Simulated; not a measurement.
# Na3SF (built on the sites of a database entry of Ag3SI), mode at q = (0, -0.5, -0.5) of 69.8i cm⁻¹, pattern of space group no. 127: energy from the parent against largest atomic shift, fitted and tested on a withheld row

System: Na3SF (built on the sites of a database entry of Ag3SI), mode at q = (0, -0.5, -0.5) of 69.8i cm⁻¹, pattern of space group no. 127, 6 Na, 2 S and 2 F in the cell. Cell as run: a = 4.395, b = 6.215, c = 6.216 Å, angles 90.0, 90.0, 90.0°, 10 atoms. From the study “What Na3SF (built on the sites of a database entry of Ag3SI) distorts into”.

Method: DFT PBEsol, scalar-relativistic, plane waves, PAW. Settings shared by all rows: cutoff 420 eV. Of the 4 patterns followed to their end from this parent, this one ends 0.342 meV/atom above the lowest, Imma. Another end point lies within 1 meV/atom; how such a difference moves with mesh and cutoff was not tested. Each path keeps the symmetry of its pattern, so a lower phase may lie along a pattern not tried. The q mesh stands for a supercell only 8.8 Å across, so branches between the solved wavevectors are rough. The starting cell was built on a prototype and not taken from a measurement, so the phase need not exist.

The table, with one value held back:

```
largest atomic shift (Å)  energy from the parent (meV/atom)
                       0                              0.000
                    0.04                             -0.131
                    0.08                             -0.517
                    0.14                                  ?
                    0.22                             -3.447
                    0.32                             -6.033
                    0.45                             -7.372
                     0.6                             -0.579
```

Fit the rows given and predict the energy from the parent at largest atomic shift = 0.14 Å.

**Law.** Measured from the parent, where it is zero, the energy is expanded in even powers of the amplitude, as for a mode whose two signs are alike. In symbols, E = c2 u² + c4 u⁴ + c6 u⁶, with energy from the parent in meV/atom.

**Fit.** Least squares on 6 rows gives c2 = -82.2845, c4 = 229.747 and c6 = -15.685.

```
largest atomic shift (Å)  computed      fit  computed − fit
                    0.04    -0.131  -0.1311          0.0001
                    0.08    -0.517  -0.5172          0.0002
                    0.22    -3.447  -3.4462         -0.0008
                    0.32    -6.033  -6.0337          0.0007
                    0.45    -7.372  -7.3718         -0.0002
                     0.6    -0.579  -0.5790          0.0000
```

The quadratic term is negative, so the parent is unstable along this mode; the fit's minimum lies at u = 0.427 Å, 7.46 meV/atom down.

**Prediction.** At largest atomic shift = 0.14 Å the law predicts -1.5246 meV/atom. The computed value is -1.525 meV/atom, within one unit of its last digit of the prediction. The row lies between fitted rows, so this is an interpolation. The miss is of the size of the rounding of the printed values.

Measured cost of this study's runs, whether or not they are used above (PBEsol, Na3SF, cutoff 420 eV), all on 8 threads of Intel Xeon 6975P-C (Granite Rapids), shared host:

| run | atoms | k-mesh | q-mesh | runs | wall time |
| --- | --- | --- | --- | --- | --- |
| SCF | 5 | 4×4×4 | – | 1 | 0.47 s |
| cell relaxation | 5 | 4×4×4 | – | 1 | 6.5 s |
| cell relaxation | 5 | 6×6×6 | – | 2 | 2.2 to 3.5 s each |
| DFPT phonons and Raman tensors | 5 | 6×6×6 | – | 1 | 77 s |
| DFPT phonons | 5 | 6×6×6 | 2×2×2 | 1 | 62 s |
| SCF | 10 | 6×4×4 | – | 9 | 1.9 to 2.5 s each |

[Logs are printed without paths, hosts, clocks, repeated set-up lines and the standing remarks that a program may print on its own settings, such as how far it seeks lower states.]

[Hosts, paths, dates, database ids (printed as entryN), source tags and the programs' standing remarks are cut or masked in the printed files.]
